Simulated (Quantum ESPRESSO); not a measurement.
**Strain and the band edges of TiO2 (invented, CdI2 type)**

What does a small strain do to the gap and valleys of TiO2 (invented, CdI2 type)? The cell was relaxed beforehand at this level; its volume lies 17.3 % over that of the starting entry.

Calculated with Quantum ESPRESSO 7.5; DFT PBE, scalar-relativistic, plane waves, GBRV ultrasoft pseudopotentials.

## (1) Set-up

It takes space group P-3m1 (No. 164, trigonal). The conventional cell has a = 2.991 Å, b = 2.991 Å, c = 5.497 Å, α = 90.00°, β = 90.00°, γ = 120.00°. Nearest to Ti lie 6 O at 1.98 Å. Nearest to O lie 3 Ti at 1.98 Å. Farther neighbours and most contacts between anions are not listed.

## (2) Ground state

The self-consistent density of the unstrained cell, on which its band runs build.

The input, scf.in:

```
&CONTROL
  calculation = 'scf'
  prefix      = 'x'
  outdir      = './tmp'
  pseudo_dir  = './pseudo'
  tprnfor     = .true.
  tstress     = .true.
/
&SYSTEM
  ibrav       = 0
  nat         = 3
  ntyp        = 2
  ecutwfc     = 45.0
  ecutrho     = 270.0
  occupations = 'fixed'
  nbnd        = 14
/
&ELECTRONS
  conv_thr         = 1.0d-12
  mixing_beta      = 0.7
  electron_maxstep = 100
/
ATOMIC_SPECIES
 Ti     47.8670  Ti.upf
 O      15.9990  O.upf
CELL_PARAMETERS angstrom
     2.990746813    0.000000000    0.000000000
    -1.495373407    2.590062717    0.000000000
     0.000000000    0.000000000    5.496738145
ATOMIC_POSITIONS crystal
 Ti     0.000000000   0.000000000   0.000000000
 O      0.333333333   0.666666667   0.175730090
 O      0.666666667   0.333333333   0.824269910
K_POINTS automatic
 9 9 6 0 0 0
```

Launch:

```bash
> OMP_NUM_THREADS=1 mpirun -n 4 pw.x -nk 4 -in scf.in > scf.out
```

The log of the run:

```text
Program PWSCF v.7.5

     This program is part of the open-source Quantum ESPRESSO suite
     for quantum simulation of materials; please cite
         "P. Giannozzi et al., J. Phys.:Condens. Matter 21 395502 (2009);
         "P. Giannozzi et al., J. Phys.:Condens. Matter 29 465901 (2017);
         "P. Giannozzi et al., J. Chem. Phys. 152 154105 (2020);
     in publications or presentations arising from this work. More details at

     Message from routine setup:
[...]
Total force =     0.000168     Total SCF correction =     0.000001

     Computing stress (Cartesian axis) and pressure

     negative rho (up, down):  1.184E-03 0.000E+00
          total   stress  (Ry/bohr**3)                   (kbar)     P=       -0.66
[...]
-0.00000000  -0.00000471   0.00000000           -0.00       -0.69        0.00
   0.00000000   0.00000000  -0.00000408            0.00        0.00       -0.60

     Writing all to output data dir ./tmp/x.save/ :
     XML data file, charge density, pseudopotentials, collected wavefunctions

   JOB DONE.
[key lines of the parts left out:]
!    total energy              =    -184.20122633 Ry
convergence has been achieved in  29 iterations
```

Elapsed: 11 s, on 4 MPI ranks of Intel Xeon Platinum 8488C (Sapphire Rapids), shared host; peak memory 0.09 GiB; 43 s of CPU time.

Numbers from this step:

* free energy: -2506.1854 eV
* energy per atom: -835.3951 eV
* volume per atom: 14.19 Å³
* pressure: -0.06600 GPa
* gap on the ground-state mesh: 2.681 eV

At this level the gap is 2.68 eV on the k-mesh of the self-consistent run, which can miss the band edges.

## (3) Effective masses

The curvature is taken from levels at small steps around each extremum, in 13 directions and at two step lengths.

The input, bands.in:

```
&CONTROL
  verbosity = 'high'
  calculation = 'bands'
  prefix      = 'x'
  outdir      = './tmp'
  pseudo_dir  = './pseudo'
/
&SYSTEM
  nbnd = 21
  ibrav       = 0
  nat         = 3
  ntyp        = 2
  ecutwfc     = 45.0
  ecutrho     = 270.0
  occupations = 'fixed'
/
&ELECTRONS
  diago_full_acc = .true.
  diago_thr_init = 1.0d-9
  conv_thr         = 1.0d-12
  mixing_beta      = 0.7
  electron_maxstep = 100
/
ATOMIC_SPECIES
 Ti     47.8670  Ti.upf
 O      15.9990  O.upf
CELL_PARAMETERS angstrom
     2.990746813    0.000000000    0.000000000
    -1.495373407    2.590062717    0.000000000
     0.000000000    0.000000000    5.496738145
ATOMIC_POSITIONS crystal
 Ti     0.000000000   0.000000000   0.000000000
 O      0.333333333   0.666666667   0.175730090
 O      0.666666667   0.333333333   0.824269910
K_POINTS crystal
 265
   0.000000000  0.000000000 -0.500000000 1
   0.019039686 -0.009519843 -0.500000000 1
   0.000000000  0.016488851 -0.500000000 1
   0.000000000  0.000000000 -0.465006678 1
   0.013463091  0.004927833 -0.500000000 1
   0.013463091 -0.018390924 -0.500000000 1
   0.013463091 -0.006731545 -0.475255985 1
   0.013463091 -0.006731545 -0.524744015 1
      [... 257 more points cut here ...]
```

Launch:

```bash
> OMP_NUM_THREADS=1 mpirun -n 4 pw.x -nk 4 -in bands.in > bands.out
```

The log of the run:

```text
[banner, memory and clock lines left out]
Program PWSCF v.7.5

     Atomic positions and unit cell read from directory:
     ./tmp/x.save/

     Message from routine setup:
     using ibrav=0 with symmetry is DISCOURAGED, use correct ibrav instead

     G-vector sticks info

     bravais-lattice index     =            0
     lattice parameter (alat)  =       5.6517  a.u.
     unit-cell volume          =     287.3370 (a.u.)^3
     number of atoms/cell      =            3
     number of atomic types    =            2
     number of electrons       =        24.00
[...]
10.8812  12.7748  13.8443  16.8597  23.8526

          k = 0.0000 0.0190-0.2720 (  1426 PWs)   bands (ev):

[...]
10.8812  12.7748  13.8443  16.8597  23.8526

          k = 0.0000 0.0000-0.2530 (  1426 PWs)   bands (ev):

[...]
10.8830  12.7266  13.8721  16.8500  23.8386

     [... levels at further points cut ...]
          k = 0.0082-0.0082-0.0082 (  1482 PWs)   bands (ev):

   -52.3322 -28.6049 -28.3251 -28.3246 -13.3846 -11.5944   0.2441   0.3847
     0.3863   3.5813   3.8073   3.8104   6.7032   6.7040   8.3782  10.8702
    10.8727  11.3925  15.2000  17.4072  22.3367

     XML data file, pseudopotentials, collected wavefunctions
```

Elapsed: 9.8 s, on 4 MPI ranks; peak memory 0.09 GiB; 38 s of CPU time.

This step gave:

| Property | Result |
| --- | --- |
| gap | 2.639 eV |
| least direct gap at the extrema | 2.888 eV |

Principal masses from central differences at 0.008 and 0.03 1/Å; none where several bands meet, where no mass tensor could be fitted or where the gap at the point is too small for a parabola; 0.04 and 0.08 1/Å away from Γ, extrapolated to zero step, since the plane-wave count jumps with k. Band extrema:

```
      band     point      k1      k2   k3  valleys in the zone  degeneracy  E - E_VBM (eV)  direct gap there (eV)  m1 (m_e)  m2 (m_e)  m3 (m_e)  DOS mass of one valley (m_e)  conductivity mass (m_e)  non-parabolicity (1/eV)
conduction         A       0       0  0.5                    1           2           2.639                  2.892         -         -         -                             -                        -                        -
conduction         K  0.3333  0.3333    0                    2           1           2.828                  3.937      1.78      1.79      13.9                          3.54                     2.52                        -
conduction         L       0    -0.5  0.5                    3           1           2.876                  3.509      1.79      2.17      28.4                           4.8                     2.84                        -
   valence  Γ-K 0.41  0.1379  0.1379    0                    6           1               0                  3.259       1.1      3.22      4.79                          2.57                      2.1                        -
   valence         Γ       0       0    0                    1           2         -0.2476                  2.888         -         -         -                             -                        -                        -
```

The refined gap is 2.639 eV, 42 meV under the value on the ground-state mesh, which misses an extremum.

## (4) Ground state of the strained cell: uniform, +1 %

Uniform scaling of the cell gives the volume potentials and the stiffness against it.

The cell differs from the one that the last finished run ended in (a 2.991 → 3.021 Å, b 2.991 → 3.021 Å, c 5.497 → 5.552 Å).

The input, relax.in:

```
&CONTROL
  calculation   = 'relax'
  prefix        = 'x'
  outdir        = './tmp'
  pseudo_dir    = './pseudo'
  tprnfor       = .true.
  tstress       = .true.
  forc_conv_thr = 1.5d-04
  etot_conv_thr = 1.0d-06
  nstep         = 40
/
&SYSTEM
  ibrav       = 0
  nat         = 3
  ntyp        = 2
  ecutwfc     = 45.0
  ecutrho     = 270.0
  occupations = 'fixed'
  nbnd        = 14
/
&ELECTRONS
  conv_thr         = 1.0d-10
  mixing_beta      = 0.7
  electron_maxstep = 100
/
&IONS
/
ATOMIC_SPECIES
 Ti     47.8670  Ti.upf
 O      15.9990  O.upf
CELL_PARAMETERS angstrom
     3.020654282    0.000000000    0.000000000
    -1.510327141    2.615963344    0.000000000
     0.000000000    0.000000000    5.551705526
ATOMIC_POSITIONS crystal
 Ti     0.000000000   0.000000000   0.000000000
 O      0.333333333   0.666666667   0.175730090
 O      0.666666667   0.333333333   0.824269910
K_POINTS automatic
 6 6 4 0 0 0
```

Launch:

```bash
> OMP_NUM_THREADS=1 mpirun -n 4 pw.x -nk 4 -in relax.in > relax.out
```

The log of the run:

```text
[banner, memory and clock lines left out]
Program PWSCF v.7.5

     Message from routine setup:
     using ibrav=0 with symmetry is DISCOURAGED, use correct ibrav instead

     G-vector sticks info

     bravais-lattice index     =            0
     lattice parameter (alat)  =       5.7082  a.u.
     unit-cell volume          =     296.0436 (a.u.)^3
     number of atoms/cell      =            3
     number of atomic types    =            2
     number of electrons       =        24.00
[...]
bfgs converged in   5 scf cycles and   4 bfgs steps
     (criteria: energy <  1.0E-06 Ry, force <  1.5E-04 Ry/Bohr)

     End of BFGS Geometry Optimization

     Final energy             =    -184.2004814480 Ry

     File ./tmp/x.bfgs deleted, as requested
Begin final coordinates

ATOMIC_POSITIONS (crystal)
[...]
O                0.3333333330        0.6666666670        0.1717289309
O                0.6666666670        0.3333333330        0.8282710691
End final coordinates

     XML data file, charge density, pseudopotentials, collected wavefunctions
[key lines of the parts left out:]
!    total energy              =    -184.20048145 Ry
convergence has been achieved in   4 iterations
```

Wall time 12 s (4 MPI ranks); peak memory 0.17 GiB; 47 s of CPU time.

Step by step:

```
step  energy less that of the first step (eV)  largest force (eV/Å)
   1                                   0.0000                0.4151
   2                                  -0.0057                0.2568
   3                                  -0.0089                0.0804
   4                                  -0.0093                0.0008
   5                                  -0.0093                0.0005
```

The atoms that moved most (Å):

```
atom     dx     dy      dz  length
  O2  0.000  0.000  -0.022   0.022
  O3  0.000  0.000   0.022   0.022
```

Final coordinates:

```xyz
3
Lattice="3.0207 0.0000 0.0000 -1.5103 2.6160 0.0000 0.0000 0.0000 5.5517" Properties=species:S:1:pos:R:3 pbc="T T T"
Ti    0.0000    0.0000    0.0000
O     0.0000    1.7440    0.9534
O     1.5103    0.8720    4.5983
```

A gap read on the k-mesh alone can miss the band edges.

The relaxation ends 3.1 meV an atom lower, with a largest force of 4.7e-4 eV/Å.

## (5) Strained cell: uniform, +1 %

The levels at the band extrema in this cell.

The input, bands.in:

```
&CONTROL
  verbosity = 'high'
  calculation   = 'bands'
  prefix        = 'x'
  outdir        = './tmp'
  pseudo_dir    = './pseudo'
/
&SYSTEM
  nbnd = 19
  ibrav       = 0
  nat         = 3
  ntyp        = 2
  ecutwfc     = 45.0
  ecutrho     = 270.0
  occupations = 'fixed'
/
&ELECTRONS
  diago_full_acc = .true.
  diago_thr_init = 1.0d-9
  conv_thr         = 1.0d-10
  mixing_beta      = 0.7
  electron_maxstep = 100
/
ATOMIC_SPECIES
 Ti     47.8670  Ti.upf
 O      15.9990  O.upf
CELL_PARAMETERS angstrom
     3.020654282    0.000000000    0.000000000
    -1.510327141    2.615963344    0.000000000
     0.000000000    0.000000000    5.551705526
ATOMIC_POSITIONS crystal
 Ti     0.000000000   0.000000000   0.000000000
 O      0.333333333   0.666666667   0.171728931
 O      0.666666667   0.333333333   0.828271069
K_POINTS crystal
 8
   0.000000000  0.000000000  0.500000000 1
   0.333333333  0.333333333  0.000000000 1
   0.500000000  0.500000000  0.500000000 1
   0.000000000  0.500000000  0.500000000 1
   0.500000000  0.000000000  0.500000000 1
  -0.275884291  0.137945322 -0.000033536 1
  -0.137938969 -0.137945322 -0.000033536 1
  -0.137938969  0.275884291  0.000033536 1
```

Launch:

```bash
> OMP_NUM_THREADS=1 mpirun -n 4 pw.x -nk 4 -in bands.in > bands.out
```

The log of the run:

```text
[banner, memory and clock lines left out]
Program PWSCF v.7.5

     Atomic positions and unit cell read from directory:
     ./tmp/x.save/

     Message from routine setup:
     using ibrav=0 with symmetry is DISCOURAGED, use correct ibrav instead

     G-vector sticks info

     bravais-lattice index     =            0
     lattice parameter (alat)  =       5.7082  a.u.
     unit-cell volume          =     296.0436 (a.u.)^3
     number of atoms/cell      =            3
     number of atomic types    =            2
     number of electrons       =        24.00
[...]
9.7864  17.2842  17.5248

          k = 0.5000 0.8660 0.2720 (  1532 PWs)   bands (ev):

[...]
10.3336  15.2087  16.6483

          k = 0.0000 0.5774 0.2720 (  1532 PWs)   bands (ev):

[...]
10.3336  15.2087  16.6483

     [... levels at further points cut ...]
          k =-0.1379 0.2389 0.0000 (  1490 PWs)   bands (ev):

   -52.6697 -28.9370 -28.9150 -28.7595 -13.0327 -12.1557   0.0729   0.4980
     0.6708   1.9179   2.4752   3.7756   6.9504   7.0207   7.7213   9.7498
    10.0261  12.6475  16.5155

     XML data file, pseudopotentials, collected wavefunctions
```

The job ended after 2 s (4 MPI ranks; peak memory 0.17 GiB).

From the highest filled level of the list; bands 1 to 12 are filled. Levels at the listed points:

```
     k1       k2   k3  band 10 (eV)  band 11 (eV)  band 12 (eV)  band 13 (eV)  band 14 (eV)  band 15 (eV)
      0        0  0.5        -0.897       -0.2786       -0.2786         2.566         2.566         4.265
 0.3333   0.3333    0        -1.468        -1.468        -1.095         2.709         3.813         3.813
    0.5      0.5  0.5        -1.645        -1.329       -0.6074         2.848         3.538         3.587
      0      0.5  0.5        -1.645        -1.329       -0.6074         2.848         3.538         3.587
    0.5        0  0.5        -1.645        -1.329       -0.6074         2.848         3.538         3.587
-0.2759   0.1379    0        -1.858          -1.3             0         3.175         3.245         3.946
-0.1379  -0.1379    0        -1.858          -1.3             0         3.175         3.245         3.946
-0.1379   0.2759    0        -1.858          -1.3             0         3.175         3.245         3.946
```

## (6) Ground state of the strained cell: uniform, -1 %

The opposite sign, so that central differences cancel the even orders.

The cell differs from the one that the last finished run ended in (a 3.021 → 2.961 Å, b 3.021 → 2.961 Å, c 5.552 → 5.442 Å).

relax.in, as its differences from that of step 4:

```diff
@@ -31,5 +31,5 @@
 CELL_PARAMETERS angstrom
-     3.020654282    0.000000000    0.000000000
-    -1.510327141    2.615963344    0.000000000
-     0.000000000    0.000000000    5.551705526
+     2.960839345    0.000000000    0.000000000
+    -1.480419673    2.564162089    0.000000000
+     0.000000000    0.000000000    5.441770764
 ATOMIC_POSITIONS crystal
```

Launch:

```bash
> OMP_NUM_THREADS=1 mpirun -n 4 pw.x -nk 4 -in relax.in > relax.out
```

The log of the run:

```text
[banner, memory and clock lines left out]
Program PWSCF v.7.5

     Message from routine setup:
     using ibrav=0 with symmetry is DISCOURAGED, use correct ibrav instead

     G-vector sticks info

     bravais-lattice index     =            0
     lattice parameter (alat)  =       5.5952  a.u.
     unit-cell volume          =     278.8028 (a.u.)^3
     number of atoms/cell      =            3
     number of atomic types    =            2
     number of electrons       =        24.00
[...]
bfgs converged in   5 scf cycles and   4 bfgs steps
     (criteria: energy <  1.0E-06 Ry, force <  1.5E-04 Ry/Bohr)

     End of BFGS Geometry Optimization

     Final energy             =    -184.2003894322 Ry

     File ./tmp/x.bfgs deleted, as requested
Begin final coordinates

ATOMIC_POSITIONS (crystal)
[...]
O                0.3333333330        0.6666666670        0.1797390677
O                0.6666666670        0.3333333330        0.8202609323
End final coordinates

     XML data file, charge density, pseudopotentials, collected wavefunctions
[key lines of the parts left out:]
!    total energy              =    -184.20038943 Ry
convergence has been achieved in   4 iterations
```

Wall time 12 s (4 MPI ranks); peak memory 0.17 GiB; 47 s of CPU time.

Step by step:

```
step  energy less that of the first step (eV)  largest force (eV/Å)
   1                                   0.0000                0.4496
   2                                  -0.0065                0.2573
   3                                  -0.0096                0.0486
   4                                  -0.0098                0.0004
   5                                  -0.0098                0.0003
```

The atoms that moved most (Å):

```
atom     dx     dy      dz  length
  O3  0.000  0.000  -0.022   0.022
  O2  0.000  0.000   0.022   0.022
```

The relaxed structure:

```cif
data_structure
_symmetry_space_group_name_H-M 'P 1'
_symmetry_Int_Tables_number 1
_cell_length_a 2.9608
_cell_length_b 2.9608
_cell_length_c 5.4418
_cell_angle_alpha 90.000
_cell_angle_beta 90.000
_cell_angle_gamma 120.000
_cell_volume 41.31
loop_
_atom_site_label
_atom_site_type_symbol
_atom_site_fract_x
_atom_site_fract_y
_atom_site_fract_z
_atom_site_occupancy
Ti1 Ti 0.00000 0.00000 0.00000 1
O2 O 0.33333 0.66667 0.17974 1
O3 O 0.66667 0.33333 0.82026 1
```

The relaxation ends 3.3 meV an atom lower, with a largest force of 2.5e-4 eV/Å.

## (7) Strained cell: uniform, -1 %

bands.in, as its differences from that of step 5:

```diff
@@ -27,9 +27,9 @@
 CELL_PARAMETERS angstrom
-     3.020654282    0.000000000    0.000000000
-    -1.510327141    2.615963344    0.000000000
-     0.000000000    0.000000000    5.551705526
+     2.960839345    0.000000000    0.000000000
+    -1.480419673    2.564162089    0.000000000
+     0.000000000    0.000000000    5.441770764
 ATOMIC_POSITIONS crystal
  Ti     0.000000000   0.000000000   0.000000000
- O      0.333333333   0.666666667   0.171728931
- O      0.666666667   0.333333333   0.828271069
+ O      0.333333333   0.666666667   0.179739068
+ O      0.666666667   0.333333333   0.820260932
 K_POINTS crystal
```

Launch:

```bash
> OMP_NUM_THREADS=1 mpirun -n 4 pw.x -nk 4 -in bands.in > bands.out
```

The log of the run:

```text
[banner, memory and clock lines left out]
Program PWSCF v.7.5

     Atomic positions and unit cell read from directory:
     ./tmp/x.save/

     Message from routine setup:
     using ibrav=0 with symmetry is DISCOURAGED, use correct ibrav instead

     G-vector sticks info

     bravais-lattice index     =            0
     lattice parameter (alat)  =       5.5952  a.u.
     unit-cell volume          =     278.8028 (a.u.)^3
     number of atoms/cell      =            3
     number of atomic types    =            2
     number of electrons       =        24.00
[...]
10.7207  18.3407  18.6197

          k = 0.5000 0.8660 0.2720 (  1420 PWs)   bands (ev):

[...]
11.1998  16.1299  17.7200

          k = 0.0000 0.5774 0.2720 (  1420 PWs)   bands (ev):

[...]
11.1998  16.1299  17.7200

     [... levels at further points cut ...]
          k =-0.1379 0.2389 0.0000 (  1420 PWs)   bands (ev):

   -51.9153 -28.2212 -28.1669 -28.0074 -12.4623 -11.6325   0.6343   1.1170
     1.1715   2.4595   3.0714   4.3604   7.7001   7.7313   8.5261  10.6091
    10.8280  13.6483  17.6723

     XML data file, pseudopotentials, collected wavefunctions
```

Run time: 1.9 s. Hardware: 4 MPI ranks; peak memory 0.17 GiB; 6.7 s of CPU time.

From the highest filled level of the list; bands 1 to 12 are filled. Levels at the listed points:

```
     k1       k2   k3  band 10 (eV)  band 11 (eV)  band 12 (eV)  band 13 (eV)  band 14 (eV)  band 15 (eV)
      0        0  0.5       -0.9773       -0.2234       -0.2234         2.711         2.711         4.442
 0.3333   0.3333    0        -1.566        -1.566         -1.12          2.95         4.016         4.016
    0.5      0.5  0.5        -1.799          -1.2       -0.6544         2.891         3.808           3.9
      0      0.5  0.5        -1.799          -1.2       -0.6544         2.891         3.808           3.9
    0.5        0  0.5        -1.799          -1.2       -0.6544         2.891         3.808           3.9
-0.2759   0.1379    0        -1.901        -1.289             0          3.34         3.371         4.166
-0.1379  -0.1379    0        -1.901        -1.289             0          3.34         3.371         4.166
-0.1379   0.2759    0        -1.901        -1.289             0          3.34         3.371         4.166
```

(Continued in part 2 of 3.)

[Launcher and loader lines and one remark on files are left out of these logs.]

[Logs are printed without paths, hosts, clocks, repeated set-up lines and the standing remarks that a program may print on its own settings, such as how far it seeks lower states.]

[Hosts, paths, dates, database ids (printed as entryN), source tags and the programs' standing remarks are cut or masked in the printed files.]
